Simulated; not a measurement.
# ZrB2/SiC/HfB2: conductance for both polarities, part 5 of 6

Both polarities of the barrier in ZrB2/SiC/HfB2, relaxed and compared. The lower electrode is ZrB2 AlB2(0001), the upper one HfB2 AlB2(0001); the barrier is SiC wurtzite(0001) (whole bilayers). In the first transport cell, after relaxation, the nearest pair of electrode and barrier is Zr–C at 2.22 Å, along the normal, at the lower face and Hf–Si at 2.89 Å, along the normal, at the upper one. All share a net of side 3.09 Å, which strains the lower electrode by -2.8 %, the upper one by -1.9 % and the barrier by +0.0 %, against typed lattice constants near PBE's. The first steps treat the bulk electrodes alone.

PBE DFT, plane waves, PAW files (the session's first sound run).

So far, transmission at the Fermi level (a spin, zone mean): step 5 (T(E) of the junction, polarity C face on the lower electrode, gap between the …) 8.6e-4; step 6 (conductance, polarity C face on the lower electrode, gap between the electrodes …) 0.00167. Also channels of the lower lead: step 5 0.340; step 6 0.321.

## (8) The open system: T(E), polarity Si face on the lower electrode, gap between the electrodes 12.97 Å

This step: PBE DFT, plane waves, PAW files; ballistic transmission by layer matching between semi-infinite leads.

System of this step: ZrB2/SiC/HfB2. The cell holds 52 atoms: 8 Zr, 28 B, 4 Si, 4 C and 8 Hf. Its edges and angles: a = 3.090 Å, b = 3.090 Å, c = 76.730 Å, α = 90.0°, β = 90.0°, γ = 120.0°. Regions: left electrode, 22 atoms (8 Zr and 14 B); barrier, 8 atoms (4 Si and 4 C); right electrode, 22 atoms (8 Hf and 14 B). Vacuum lies along c.

A wide window again for the changed junction, to set beside the first polarity.

Input file input.yaml:

```yaml
crystal:
  lattice:
    - [3.09, 0.0, 0.0]
    - [-1.545, 2.6760184977, 0.0]
    - [0.0, 0.0, 76.729733278]
  atoms:
    - { symbol: Zr, position: [0.0, 0.0, 0.0912293019] }
    - { symbol: B, position: [0.33333333, 0.66666667, 0.114649423] }
    - { symbol: B, position: [0.66666667, 0.33333333, 0.114649423] }
    - { symbol: Zr, position: [0.0, 0.0, 0.1380695442] }
    - { symbol: B, position: [0.33333333, 0.66666667, 0.1614896653] }
    - { symbol: B, position: [0.66666667, 0.33333333, 0.1614896653] }
    - { symbol: Zr, position: [0.0, 0.0, 0.1849097865] }
    - { symbol: B, position: [0.33333333, 0.66666667, 0.2083299076] }
    - { symbol: B, position: [0.66666667, 0.33333333, 0.2083299076] }
    - { symbol: Zr, position: [0.0, 0.0, 0.2317500288] }
    - { symbol: B, position: [0.33333333, 0.66666667, 0.2551701499] }
    - { symbol: B, position: [0.66666667, 0.33333333, 0.2551701499] }
    - { symbol: Zr, position: [0.0, 0.0, 0.2785902711] }
    - { symbol: B, position: [0.33333333, 0.66666667, 0.3020103922] }
    - { symbol: B, position: [0.66666667, 0.33333333, 0.3020103922] }
    - { symbol: Zr, position: [0.0, 0.0, 0.3254305134] }
    - { symbol: B, position: [0.33333333, 0.66666667, 0.3488506345] }
    - { symbol: B, position: [0.66666667, 0.33333333, 0.3488506345] }
    - { symbol: Zr, position: [0.0, 0.0, 0.3722707557] }
    - { symbol: B, position: [0.33333333, 0.66666667, 0.3956908768] }
    - { symbol: B, position: [0.66666667, 0.33333333, 0.3956908768] }
    - { symbol: Zr, position: [0.0, 0.0, 0.4182969029] }
    - { symbol: Si, position: [0.33333333, 0.66666667, 0.4510131387] }
    - { symbol: C, position: [0.66666667, 0.33333333, 0.4597480384] }
    - { symbol: Si, position: [0.66666667, 0.33333333, 0.4848130527] }
    - { symbol: C, position: [0.33333333, 0.66666667, 0.4928312368] }
    - { symbol: Si, position: [0.33333333, 0.66666667, 0.5178874508] }
    - { symbol: C, position: [0.66666667, 0.33333333, 0.5258450679] }
    - { symbol: Si, position: [0.66666667, 0.33333333, 0.5510460732] }
    - { symbol: C, position: [0.33333333, 0.66666667, 0.5586925854] }
    - { symbol: Hf, position: [0.33333333, 0.66666667, 0.5873757945] }
    - { symbol: B, position: [0.66666667, 0.33333333, 0.6105134614] }
    - { symbol: B, position: [0.0, 0.0, 0.6105134614] }
    - { symbol: Hf, position: [0.33333333, 0.66666667, 0.6334563258] }
    - { symbol: B, position: [0.66666667, 0.33333333, 0.6563991902] }
    - { symbol: B, position: [0.0, 0.0, 0.6563991902] }
    - { symbol: Hf, position: [0.33333333, 0.66666667, 0.6793420545] }
    - { symbol: B, position: [0.66666667, 0.33333333, 0.7022849189] }
    - { symbol: B, position: [0.0, 0.0, 0.7022849189] }
    - { symbol: Hf, position: [0.33333333, 0.66666667, 0.7252277832] }
    - { symbol: B, position: [0.66666667, 0.33333333, 0.7481706476] }
    - { symbol: B, position: [0.0, 0.0, 0.7481706476] }
    - { symbol: Hf, position: [0.33333333, 0.66666667, 0.771113512] }
    - { symbol: B, position: [0.66666667, 0.33333333, 0.7940563763] }
    - { symbol: B, position: [0.0, 0.0, 0.7940563763] }
    - { symbol: Hf, position: [0.33333333, 0.66666667, 0.8169992407] }
    - { symbol: B, position: [0.66666667, 0.33333333, 0.839942105] }
    - { symbol: B, position: [0.0, 0.0, 0.839942105] }
    - { symbol: Hf, position: [0.33333333, 0.66666667, 0.8628849694] }
    - { symbol: B, position: [0.66666667, 0.33333333, 0.8858278338] }
    - { symbol: B, position: [0.0, 0.0, 0.8858278338] }
    - { symbol: Hf, position: [0.33333333, 0.66666667, 0.9087706981] }
kpoints:
  mp_grid: { grid: [12, 12, 1] }
scf:
  occupations: { method: fermi_dirac, width: 0.1 }
  max_iter: 150
hamiltonian:
  xc: pbe
output:
  transmission:
    kmesh: [12, 12]
    e_range: [-2, 3]
    de: 0.1
    leads: [[9, 12], [40, 43]]
  dos: { projected: true, e_range: [-6, 5], de: 0.05 }
  write_potential: true
  write_density: true
  volumetric_format: npy
```

The run is started by

```sh
> dft run input.yaml --threads 4 --pin off --max-ram 10240MiB --backend cpu --events-out ev --progress --plain --runs-dir out
```

Numbers of over 12 decimals in the logs are rounded to 6 here.

What it wrote:

```text
[...]
Crystal: 52 atoms, lattice volume = 634.470 Å³
Basis set: ecut = 420 eV, 12341 PW (Γ)
Bands: 262, of which v1, the nominal top of the filled ones, is band 210 counted from 1 (209 counted from 0)
Symmetry: 6 space group operations
[...]
k-points: 19 of 144 (time reversal used)
[...]
SCF iter   1: F=—  HF=-167195.107169 eV  |F-HF|=—  |Δ(HF+E_count)|=         —  Δρ=7.93e-3  dr2=1.15e2  ethr=1.77e-3  ⟨swp⟩=7.2  Hψ=22940  notcnv=0  defer=273
[...]
SCF iter  13: F=-167194.442613 eV  HF=-167194.442613 eV  |F-HF|=5.67e-8  |Δ(HF+E_count)|=   3.96e-9  Δρ=9.70e-7  dr2=6.25e-8  ethr=2.38e-11  ⟨swp⟩=21.2  Hψ=20962  notcnv=0
SCF 1 converged in 13 iterations: F = -167194.442613 eV  dr2 = 6.25e-8
[...]
transmission: 135 of 1330 steps passed
transmission: 266 of 1330 steps passed
[...]
transmission: 1330 of 1330 steps passed
[...]
SCF converged after 13 iterations
Free energy (F): -167194.442613 eV
[...]
Internal energy: -167194.167313 eV  (E = F + TS)
E sigma→0 (E₀):  -167194.304963 eV
Entropy (-TS):   -0.275300 eV (-5.294 meV/atom)
Fermi energy:    13.952827 eV
[...]
--- Band table (eV; the first three rows and the last of 19) ---
  k-point 0: bands = [... 206 lower, 14.6659, 14.6694, 14.6694, 14.8421, 14.8421, 14.8802, 14.8802, 14.8860, ... 48 higher]
  k-point 1: bands = [... 206 lower, 14.3098, 14.3824, 14.4353, 14.4628, 14.5779, 14.8257, 14.8550, 14.8843, ... 48 higher]
  k-point 2: bands = [... 206 lower, 13.3587, 13.4367, 13.5802, 13.6906, 13.8108, 14.4674, 14.6994, 14.7920, ... 48 higher]
  k-point 18: bands = [... 206 lower, 12.3215, 13.9757, 14.0372, 14.0372, 14.1337, 14.1337, 14.1843, 14.3801, ... 48 higher]
--- Transmission ---
  basis      : 73 plane waves across, 70 finite elements along
  points     : 19, standing for a mesh of 12 x 12
[...]
crystal 0  : B2Zr1, at the sites [9, 12], period 3.5940 Å, over 25.16 Å; its Hamiltonian steps by up to 24.7 meV
[...]
channels       : 3.402778e-1 a spin
[...]
slowest decay  : 0.1232 /Å at (0.1667, 0.0833)
  crystal 1  : B2Hf1, at the sites [40, 43], period 3.5208 Å, over 24.65 Å; its Hamiltonian steps by up to 43.0 meV: too much for a lead, lay more layers or, if its atoms are ordered, name the step of that order
[...]
channels       : 3.402778e-1 a spin
[...]
slowest decay  : 0.1044 /Å at (0.2500, 0.1667)
  junction   : crystal 0 to crystal 1, 19.38 to 57.22 Å
    transmission   : 5.330913e-4 a spin
[...]
```

It took 6.4 min on 4 threads of Arm Neoverse V1, shared host; peak memory 5.6 GiB; 25 min of CPU time.

Numbers from this step:

- free energy: -167194.4426 eV
- Fermi energy: 13.95 eV
- transmission at the Fermi level (a spin, zone mean): 5.33e-4
- channels of the lower lead: 0.3403
- channels of the upper lead: 0.3403
- potential step in the lower lead: 24.7 meV
- potential step in the upper lead: 43 meV

One spin. Transmission, zone mean against energy, zero at the Fermi level:

| energy (eV) | transmission, zone mean |
| --- | --- |
| -2.00 | 0.0416 |
| -1.90 | 0.0740 |
| -1.80 | 0.123 |
| -1.70 | 0.0721 |
| -1.60 | 0.0475 |
| -1.50 | 0.0465 |
| -1.40 | 0.0693 |
| -1.30 | 0.0333 |
| -1.20 | 0.0526 |
| -1.10 | 0.0268 |
| -0.90 | 0.0131 |
| -0.80 | 0.0115 |
| -0.60 | 0.00544 |
| -0.50 | 0.00413 |
| -0.40 | 0.00332 |
| -0.20 | 7.9e-4 |
| -0.10 | 6.2e-4 |
| 0.00 | 5.3e-4 |
| 0.20 | 4.3e-4 |
| 0.30 | 6.7e-4 |
| 0.40 | 0.00106 |
| 0.60 | 0.00163 |
| 0.70 | 0.00339 |
| 0.80 | 0.00443 |
| 1.00 | 0.00845 |
| 1.10 | 0.00710 |
| 1.20 | 0.00285 |
| 1.40 | 0.00264 |
| 1.50 | 0.00269 |
| 1.60 | 0.00271 |
| 1.80 | 0.00294 |
| 1.90 | 0.00290 |
| 2.10 | 0.00403 |
| 2.20 | 0.00570 |
| 2.30 | 0.0152 |
| 2.50 | 0.0355 |
| 2.60 | 0.0295 |
| 2.70 | 0.0430 |
| 2.90 | 0.0757 |
| 3.00 | 0.0876 |

One spin. Open channels, zone mean against energy, zero at the Fermi level:

| energy (eV) | lower lead | upper lead |
| --- | --- | --- |
| -2.00 | 0.917 | 0.979 |
| -1.80 | 0.917 | 0.854 |
| -1.70 | 0.896 | 0.812 |
| -1.50 | 0.729 | 0.521 |
| -1.30 | 0.521 | 0.604 |
| -1.10 | 0.604 | 0.646 |
| -1.00 | 0.646 | 0.632 |
| -0.80 | 0.604 | 0.424 |
| -0.60 | 0.382 | 0.299 |
| -0.40 | 0.215 | 0.215 |
| -0.30 | 0.340 | 0.340 |
| -0.10 | 0.340 | 0.340 |
| 0.00 | 0.340 | 0.340 |
| 0.10 | 0.340 | 0.340 |
| 0.20 | 0.340 | 0.340 |
| 0.40 | 0.465 | 0.507 |
| 0.60 | 0.632 | 0.590 |
| 0.80 | 0.757 | 0.688 |
| 0.90 | 0.785 | 0.771 |
| 1.10 | 1.20 | 1.03 |
| 1.30 | 1.28 | 1.28 |
| 1.40 | 1.36 | 1.33 |
| 1.60 | 1.49 | 1.49 |
| 1.80 | 1.72 | 1.72 |
| 2.00 | 1.56 | 1.64 |
| 2.10 | 1.64 | 1.72 |
| 2.30 | 1.58 | 1.66 |
| 2.50 | 1.72 | 1.62 |
| 2.70 | 1.85 | 1.78 |
| 2.80 | 1.81 | 1.81 |
| 3.00 | 1.68 | 1.97 |

Transmission over k1 and k2. At 0.0000 eV from the Fermi level.

Ten even steps from '0' (0.00 × 1e-3) to '9' (4.93 × 1e-3):
```
000000003003
300090003000
000000000000
309004009033
000040040000
000000000000
000004004000
333090040090
000000000000
300030009000
030030000000
003030003030
```
Columns: k1 (b1) from -0.5 to 0.417; rows upwards: k2 (b2) from -0.5 to 0.417.

Open channels of the lower lead over k1 and k2. At 0.0000 eV from the Fermi level.

Ten even steps from '0' (0.00) to '9' (2.00):
```
000000005005
500090005000
000000000000
509009009055
000095590000
000005550000
000009559000
555090090090
000000000000
500050009000
050050000000
005050005050
```
Columns: k1 (b1) from -0.5 to 0.417; rows upwards: k2 (b2) from -0.5 to 0.417.

Open channels of the upper lead over k1 and k2. At 0.0000 eV from the Fermi level.

Values, 12 rows by 12 columns:
```
0.00 0.00 0.00 0.00 0.00 0.00 0.00 0.00 1.00 0.00 0.00 1.00
1.00 0.00 0.00 0.00 2.00 0.00 0.00 0.00 1.00 0.00 0.00 0.00
0.00 0.00 0.00 0.00 0.00 0.00 0.00 0.00 0.00 0.00 0.00 0.00
1.00 0.00 2.00 0.00 0.00 2.00 0.00 0.00 2.00 0.00 1.00 1.00
0.00 0.00 0.00 0.00 2.00 1.00 1.00 2.00 0.00 0.00 0.00 0.00
0.00 0.00 0.00 0.00 0.00 1.00 1.00 1.00 0.00 0.00 0.00 0.00
0.00 0.00 0.00 0.00 0.00 2.00 1.00 1.00 2.00 0.00 0.00 0.00
1.00 1.00 1.00 0.00 2.00 0.00 0.00 2.00 0.00 0.00 2.00 0.00
0.00 0.00 0.00 0.00 0.00 0.00 0.00 0.00 0.00 0.00 0.00 0.00
1.00 0.00 0.00 0.00 1.00 0.00 0.00 0.00 2.00 0.00 0.00 0.00
0.00 1.00 0.00 0.00 1.00 0.00 0.00 0.00 0.00 0.00 0.00 0.00
0.00 0.00 1.00 0.00 1.00 0.00 0.00 0.00 1.00 0.00 1.00 0.00
```
Columns: k1 (b1) from -0.5 to 0.417; rows upwards: k2 (b2) from -0.5 to 0.417.

Projected DOS an atom over height of the atomic layer and energy from the Fermi level. Layers: Zr B2 Zr B2 Zr B2 Zr B2 Zr B2 Zr B2 Zr B2 Zr Si C Si C Si C Si C Hf B2 Hf B2 Hf B2 Hf B2 Hf B2 Hf B2 Hf B2 Hf; projections on atoms miss part of the total, and the computed bands can run out at the top of the range; a column is the mean of 3 neighbouring layers, the last of those left over.

Ten even steps from '_' (0.01 states/eV) to '@' (0.92 states/eV), each cell a mean:
```
##==%%==##::..--==##==##++
@@++%%++%%--::++==**==++==
**==##==##::..++==**==**++
##==##==%%::::====**==##**
%%==**==**..__::--**--++**
@@--**==**____::--++--++##
##--**--++____..--++--++++
**--++--++____..::==--==++
++::--::%%..__==..::::::--
++__..__::____++....__..##
%%__..__::____..__..__..@@
::..::..--......__..__..--
==::--::++----==..::..::::
##==++==##==++@@--==::==**
##**##**##--==++==++--++**
--==++======##++++**++**==
**######**==##++========--
**********==++==**######++
--==============++++++====
----------====--==--====--
::--::--::::::::--------::
..::::::::--==::::::::::::
```
Columns: height of the atomic layer (Å) from 8.8 to 68.8 (not evenly spaced); rows upwards: energy from the Fermi level (eV) from -6 to 5.05.

At the Fermi level the transmission is 5.3e-4, as a zone mean for one spin on this coarse mesh. At the Fermi level the layers of this cell's barrier hold from 0.013 to 0.080 states an eV and atom. In the worse lead the potential repeats within 43 meV, which the program flags as too much for a lead, so G carries that doubt.

## (9) Conductance on a fine mesh, polarity Si face on the lower electrode, gap between the electrodes 12.97 Å

The conductance of the changed junction, on the mesh and energies of the first conductance run.

Changes to input.yaml since step 8:

```diff
@@ -67,9 +67,5 @@
   transmission:
-    kmesh: [12, 12]
-    e_range: [-2, 3]
-    de: 0.1
+    kmesh: [30, 30]
+    e_range: [-0.26, 0.27]
+    de: 0.0375
     leads: [[9, 12], [40, 43]]
-  dos: { projected: true, e_range: [-6, 5], de: 0.05 }
-  write_potential: true
-  write_density: true
-  volumetric_format: npy
```

What it wrote:

```text
[...]
Crystal: 52 atoms, lattice volume = 634.470 Å³
Basis set: ecut = 420 eV, 12341 PW (Γ)
Bands: 262, of which v1, the nominal top of the filled ones, is band 210 counted from 1 (209 counted from 0)
Symmetry: 6 space group operations
[...]
k-points: 19 of 144 (time reversal used)
[...]
SCF iter   1: F=—  HF=-167195.107169 eV  |F-HF|=—  |Δ(HF+E_count)|=         —  Δρ=7.93e-3  dr2=1.15e2  ethr=1.77e-3  ⟨swp⟩=7.2  Hψ=22940  notcnv=0  defer=273
[...]
SCF iter  13: F=-167194.442613 eV  HF=-167194.442613 eV  |F-HF|=5.67e-8  |Δ(HF+E_count)|=   3.96e-9  Δρ=9.70e-7  dr2=6.25e-8  ethr=2.38e-11  ⟨swp⟩=21.2  Hψ=20962  notcnv=0
SCF 1 converged in 13 iterations: F = -167194.442613 eV  dr2 = 6.25e-8
[...]
transmission: 578 of 5733 steps passed
transmission: 1147 of 5733 steps passed
[...]
transmission: 5733 of 5733 steps passed
SCF converged after 13 iterations
Free energy (F): -167194.442613 eV
[...]
Internal energy: -167194.167313 eV  (E = F + TS)
E sigma→0 (E₀):  -167194.304963 eV
Entropy (-TS):   -0.275300 eV (-5.294 meV/atom)
Fermi energy:    13.952827 eV
[...]
--- Band table (eV; the first three rows and the last of 19) ---
  k-point 0: bands = [... 206 lower, 14.6659, 14.6694, 14.6694, 14.8421, 14.8421, 14.8802, 14.8802, 14.8860, ... 48 higher]
  k-point 1: bands = [... 206 lower, 14.3098, 14.3824, 14.4353, 14.4628, 14.5779, 14.8257, 14.8550, 14.8843, ... 48 higher]
  k-point 2: bands = [... 206 lower, 13.3587, 13.4367, 13.5802, 13.6906, 13.8108, 14.4674, 14.6994, 14.7920, ... 48 higher]
  k-point 18: bands = [... 206 lower, 12.3215, 13.9757, 14.0372, 14.0372, 14.1337, 14.1337, 14.1843, 14.3801, ... 48 higher]
--- Transmission ---
  basis      : 73 plane waves across, 63 finite elements along
  points     : 91, standing for a mesh of 30 x 30
[...]
filled         : 51.2 meV under the level at which it is neutral
    channels       : 3.211111e-1 a spin
[...]
slowest decay  : 0.0243 /Å at (0.1000, 0.0667)
[...]
filled         : 67.8 meV under the level at which it is neutral
    channels       : 3.677778e-1 a spin
[...]
slowest decay  : 0.0416 /Å at (0.1333, 0.1000)
  junction   : crystal 0 to crystal 1, 19.38 to 57.22 Å
    transmission   : 6.775335e-4 a spin
[...]
resistance     : 1.5963e0 Ω µm² beyond half of each lead's own
```

Wall time 6 min (4 threads); peak memory 4.7 GiB.

This step gave:

```
transmission at the Fermi level (a spin, zone mean) : 6.78e-4
channels of the lower lead                          : 0.3211
channels of the upper lead                          : 0.3678
ballistic conductance of the upper lead             : 3.24e14 S/m²
junction conductance                                : 6.25e11 S/m²
error estimates by source, in the log's order       : 0.4, 0, 41.5, 31.7, 7.4 %
resistance-area product beyond the leads            : 1.596 Ω um²
```

One spin. Transmission, zone mean against energy, zero at the Fermi level:

| energy (eV) | transmission, zone mean |
| --- | --- |
| -0.260 | 6.9e-4 |
| -0.223 | 5.6e-4 |
| -0.185 | 5.0e-4 |
| -0.147 | 4.5e-4 |
| -0.110 | 4.3e-4 |
| -0.072 | 5.9e-4 |
| -0.035 | 7.0e-4 |
| 0.003 | 6.8e-4 |
| 0.040 | 6.5e-4 |
| 0.077 | 7.1e-4 |
| 0.115 | 7.7e-4 |
| 0.152 | 8.7e-4 |
| 0.190 | 0.00101 |
| 0.228 | 0.00108 |
| 0.265 | 0.00113 |

One spin. Open channels, zone mean against energy, zero at the Fermi level:

| energy (eV) | lower lead | upper lead |
| --- | --- | --- |
| -0.260 | 0.201 | 0.188 |
| -0.223 | 0.201 | 0.194 |
| -0.185 | 0.228 | 0.214 |
| -0.147 | 0.228 | 0.228 |
| -0.110 | 0.214 | 0.268 |
| -0.072 | 0.301 | 0.314 |
| -0.035 | 0.341 | 0.328 |
| 0.003 | 0.321 | 0.368 |
| 0.040 | 0.321 | 0.348 |
| 0.077 | 0.321 | 0.361 |
| 0.115 | 0.348 | 0.361 |
| 0.152 | 0.348 | 0.408 |
| 0.190 | 0.381 | 0.408 |
| 0.228 | 0.434 | 0.408 |
| 0.265 | 0.448 | 0.468 |

Transmission over k1 and k2. At 0.0025 eV from the Fermi level.

Values in units of 1e-3, 12 rows by 16 columns, each cell a mean:
```
0.0 0.0 0.0 1.2 1.7 1.7 0.0 0.0 0.0 0.0 0.7 1.8 0.0 0.7 1.5 0.2
0.3 0.0 0.0 0.0 0.5 2.9 0.0 0.0 0.0 0.0 0.6 1.7 0.0 0.0 0.4 1.6
2.2 0.3 0.0 0.0 0.0 3.1 2.7 0.0 0.0 0.0 0.2 2.2 0.0 0.0 0.0 0.0
2.5 0.9 2.8 2.6 0.0 0.0 0.8 0.0 0.0 0.0 3.5 2.7 2.0 1.5 1.9 1.8
0.0 0.0 0.0 2.9 1.0 0.6 0.7 0.7 0.4 0.8 3.0 0.8 0.0 0.0 0.0 0.1
0.0 0.0 0.0 0.0 0.0 0.1 0.6 0.1 0.2 0.5 0.1 0.0 0.0 0.0 0.0 0.0
0.0 0.0 0.0 0.0 0.0 0.0 0.7 0.6 0.2 0.4 0.6 0.4 0.0 0.0 0.0 0.0
0.7 0.9 0.7 0.4 0.4 4.8 3.2 0.1 0.3 0.5 0.2 0.4 3.1 4.0 0.7 0.3
0.8 1.1 1.0 1.4 1.6 2.1 0.0 0.0 0.0 0.6 0.9 0.0 0.0 0.2 1.7 2.7
1.1 0.1 0.0 0.0 0.7 1.7 0.0 0.0 0.0 0.0 4.9 1.2 0.0 0.0 0.0 1.2
0.4 1.7 0.5 0.0 0.5 1.9 0.0 0.0 0.0 0.0 0.6 2.3 0.0 0.0 0.0 0.0
0.0 0.2 1.3 0.7 0.4 1.7 0.0 0.0 0.0 0.0 0.4 2.4 2.0 0.7 0.0 0.0
```
Columns: k1 (b1) from -0.5 to 0.467; rows upwards: k2 (b2) from -0.5 to 0.467.

G = 6.3e11 S/m² (1/G = 1.60 Ω µm²), 0.37 times the step before of this kind. The largest error estimate is 42 %, from the mesh across the current. In the worse lead the potential repeats within 43 meV, which the program flags as too much for a lead, so G carries that doubt.

## (10) Electroresistance

This step: Tunnel electroresistance (G_up - G_down) / G_down from the conductances of both polarities, PBE DFT, plane waves, PAW files.

No new run: the two polarities are divided.

This step gave:

```
conductance, first polarity (S/m²)  : 1.69e12
conductance, second polarity (S/m²) : 6.25e11
electroresistance                   : 170 %
```

The two conductances carry error estimates of up to 109 % and 42 %, which the ratio inherits.

(Continued in part 6 of 6.)

[Logs are printed without paths, hosts, clocks, repeated set-up lines and the standing remarks that a program may print on its own settings, such as how far it seeks lower states.]

[Hosts, paths, dates, database ids (printed as entryN), source tags and the programs' standing remarks are cut or masked in the printed files.]
